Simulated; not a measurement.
Records of electronic-structure calculations.

**A ladder of settings on twisted 1T-MgBr2 bilayer, 87.80° (78 atoms)**

The cell holds 78 atoms: 26 Mg and 52 Br. Its edges and angles: a = 13.773 Å, b = 13.773 Å, c = 21.120 Å, α = 90.0°, β = 90.0°, γ = 120.0°. It derives from MgBr2 (1T-MgBr2). 1T-MgBr2 (a = 3.82 A) under 1T-MgBr2 (a = 3.82 A), bilayer, commensurate cell of 13 unit cells a layer, twist 87.80 deg; facing atoms 3.12 A apart; 12 A of vacuum; flat layers, displaced by a Gaussian of 0.01 A. Regions: layer 1, 39 atoms (13 Mg and 26 Br); layer 2, 39 atoms (13 Mg and 26 Br). Vacuum lies along c.

- method: Kohn-Sham DFT, PBE+D4, PAW (set soft_2), plane waves (and 3 further levels or steps)
- program: unnamed code
- settings of one run: cutoff 420 eV, 1×1×1 k-mesh, fixed occupations, threads 8, repeats 1×1×1
- cost: 5 runs, 11 min in all on 8 threads of Intel Xeon Platinum 8375C at 2.90GHz (Ice Lake), shared host (the runs of this entry)
- notes: One k-point samples the zone, so gaps and level spacings can miss the band edges. The program’s warnings: xc potential rough in thin density. At 78 atoms the fastest of the runs at a preset level, support functions low, takes roughly 5.0 times the time of plane waves (whose run also made extra analyses, so the like-for-like ratio is larger), in 13 SCF cycles against 7. The geometry was built by rule, was displaced at random and isn’t relaxed at this level: its force components are 0.12 eV/Å r.m.s. Beside vacuum, support functions can miss their usual error bounds without a warning.
- free energy per atom: -2498.4112 eV/atom
- r.m.s. force component: 0.1161 eV/Å
- spacing of highest filled and lowest empty level: 4.571 eV
- potential in mid-vacuum, over the Fermi level: 7.158 eV
- wall time of the 5 DFT runs: 11 min

No finished run tests a higher cutoff or a denser k-mesh on its own, so convergence there is open. Of the numerical variants, support functions high (0.20 %) and support functions low (0.35 %) stay within 1 % of the reference. The change to functional r2SCAN+D4 (500 eV) moves the forces by 41 meV/Å r.m.s. (36 %). Left aside here: spin polarised (0.003 meV/Å).

[Hosts, paths, dates, database ids (printed as entryN), source tags and the programs' standing remarks are cut or masked in the printed files.]
